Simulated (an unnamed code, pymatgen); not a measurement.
## Simulating diffraction from Cs3Tl

Aim: the powder lines of Cs3Tl, from the structure by a short script. A made-up structure: cell and coordinates come from a PBE relaxation of a made-up starting structure.

Library: pymatgen 2026.9.24; kinematic powder neutron diffraction, constant wavelength, bound coherent scattering lengths of natural elements, Lorentz factor 1/(sin² θ cos θ), nuclear scattering alone.

## Run 1: neutrons of λ = 1.594 Å

run.py:

```python
from pymatgen.analysis.diffraction.neutron import NDCalculator
from pymatgen.core import Lattice, Structure

s = Structure.from_spacegroup(
    "P6_3/mmc", Lattice.hexagonal(9.7515, 7.18526),
    ["Tl", "Cs"],
    [[2/3, 1/3, 0.25],
     [0.36335, 0.18167, 0.75]], tol=1e-3)
print(s.composition.formula, "|", len(s), "sites | density %.3f g/cm^3" % s.density)
calc = NDCalculator(wavelength=1.594, debye_waller_factors={"Tl": 0.33, "Cs": 0.41})
pat = calc.get_pattern(s, two_theta_range=(10, 50))
from math import pi
print("  2theta        Q        d        I  hkl")
for tt, d, i, hkls in zip(pat.x, pat.d_hkls, pat.y, pat.hkls):
    if i >= 0.1:
        print(f"{tt:8.3f} {2 * pi / d:8.4f} {d:8.4f} {i:8.2f}  " + " ".join("(" + " ".join(map(str, h["hkl"])) + ")x%d" % h["multiplicity"] for h in hkls))
```

```console
$ python run.py
```

```text
Cs6 Tl2 | 8 sites | density 3.385 g/cm^3
  2theta        Q        d        I  hkl
  10.831   0.7440   8.4450     6.96  (1 0 -1 0)x6
  16.748   1.1481   5.4725     1.72  (1 0 -1 1)x12
  18.816   1.2887   4.8758     2.87  (2 -1 -1 0)x6
  21.760   1.4880   4.2225    22.51  (2 0 -2 0)x6
  25.292   1.7259   3.6404   100.00  (2 0 -2 1)x12
  25.635   1.7489   3.5926    22.71  (0 0 0 2)x2
  27.901   1.9006   3.3059     2.16  (1 0 -1 2)x12
  28.919   1.9685   3.1919     0.45  (3 -1 -2 0)x12
  31.712   2.1540   2.9170     7.49  (3 -1 -2 1)x24
  31.991   2.1724   2.8923     2.05  (2 -1 -1 2)x12
  32.894   2.2320   2.8150     0.59  (3 0 -3 0)x6
  33.869   2.2963   2.7363    19.13  (2 0 -2 2)x12
  35.405   2.3972   2.6210     4.11  (3 0 -3 1)x12
  38.164   2.5773   2.4379    27.67  (4 -2 -2 0)x6
  39.024   2.6332   2.3862     0.50  (3 -1 -2 2)x24
  39.787   2.6826   2.3422     1.60  (4 -1 -3 0)x12
  40.472   2.7268   2.3042     0.32  (1 0 -1 3)x12
  41.942   2.8215   2.2269     1.98  (4 -1 -3 1)x24
  42.162   2.8356   2.2158     0.75  (3 0 -3 2)x12
  44.358   2.9760   2.1113     4.79  (4 0 -4 0)x6
  44.986   3.0160   2.0833    33.58  (2 0 -2 3)x12
  46.340   3.1018   2.0256    28.10  (4 0 -4 1)x12
  46.543   3.1147   2.0173    38.42  (4 -2 -2 2)x12
  47.933   3.2023   1.9621     2.29  (4 -1 -3 2)x24
  48.582   3.2431   1.9374     4.25  (5 -2 -3 0)x12
  49.168   3.2798   1.9157     3.34  (3 -1 -2 3)x24
```

It took 1.5 s on 4 threads of Arm Neoverse V1, with other jobs on the host, peak memory 0.18 GiB.

26 lines are printed; the strongest is 201 at 25.29° (d = 3.640 Å).

## Run 2: neutrons of λ = 1.594 Å

Changes to run.py:

```diff
@@ -6 +6 @@
-    ["Tl", "Cs"],
+    [{"Tl": 0.6, "Cs": 0.4}, {"Cs": 0.8667, "Tl": 0.1333}],
```

```console
$ python run.py
```

```text
Cs6.0002 Tl1.9998 | 8 sites | density 3.385 g/cm^3
  2theta        Q        d        I  hkl
  10.831   0.7440   8.4450     4.25  (1 0 -1 0)x6
  18.816   1.2887   4.8758     0.83  (2 -1 -1 0)x6
  21.760   1.4880   4.2225    22.53  (2 0 -2 0)x6
  25.292   1.7259   3.6404   100.00  (2 0 -2 1)x12
  25.635   1.7489   3.5926    22.80  (0 0 0 2)x2
  27.901   1.9006   3.3059     1.32  (1 0 -1 2)x12
  28.919   1.9685   3.1919     1.34  (3 -1 -2 0)x12
  31.712   2.1540   2.9170     4.01  (3 -1 -2 1)x24
  31.991   2.1724   2.8923     0.59  (2 -1 -1 2)x12
  33.869   2.2963   2.7363    19.14  (2 0 -2 2)x12
  35.405   2.3972   2.6210     4.84  (3 0 -3 1)x12
  38.164   2.5773   2.4379    27.45  (4 -2 -2 0)x6
  39.024   2.6332   2.3862     1.51  (3 -1 -2 2)x24
  39.787   2.6826   2.3422     1.11  (4 -1 -3 0)x12
  41.942   2.8215   2.2269     0.61  (4 -1 -3 1)x24
  42.162   2.8356   2.2158     0.11  (3 0 -3 2)x12
  44.358   2.9760   2.1113     4.71  (4 0 -4 0)x6
  44.986   3.0160   2.0833    33.58  (2 0 -2 3)x12
  46.340   3.1018   2.0256    27.79  (4 0 -4 1)x12
  46.543   3.1147   2.0173    38.11  (4 -2 -2 2)x12
  47.933   3.2023   1.9621     1.58  (4 -1 -3 2)x24
  48.582   3.2431   1.9374     3.88  (5 -2 -3 0)x12
  49.168   3.2798   1.9157     1.78  (3 -1 -2 3)x24
```

Time and hardware: 1.5 s on 4 threads of Arm Neoverse V1, with other jobs on the host, peak memory 0.18 GiB.

23 lines are printed; the strongest is 201 at 25.29° (d = 3.640 Å), with Tl on site 1 exchanged with Cs on site 2, x = 0.4.

**Reading.** The cell of run 1 is hexagonal, P6_3/mmc. In the true structure no condition holds for general hkl: the lattice is primitive. Further conditions: hhl: l=2n (conditions on zones mark glide planes, those on rows screw axes). Absences alone leave P31c, P-31c, P6_3mc, P-62c and P6_3/mmc; intensities must choose among them. pymatgen writes hexagonal indices with four numbers and prints one member of each family of equal d, which need not be the member that the centring allows; its multiplicities count absent members too.

[Logs are printed without paths, hosts, clocks, repeated set-up lines and the standing remarks that a program may print on its own settings, such as how far it seeks lower states.]

[A formula made up here can match a known compound.]
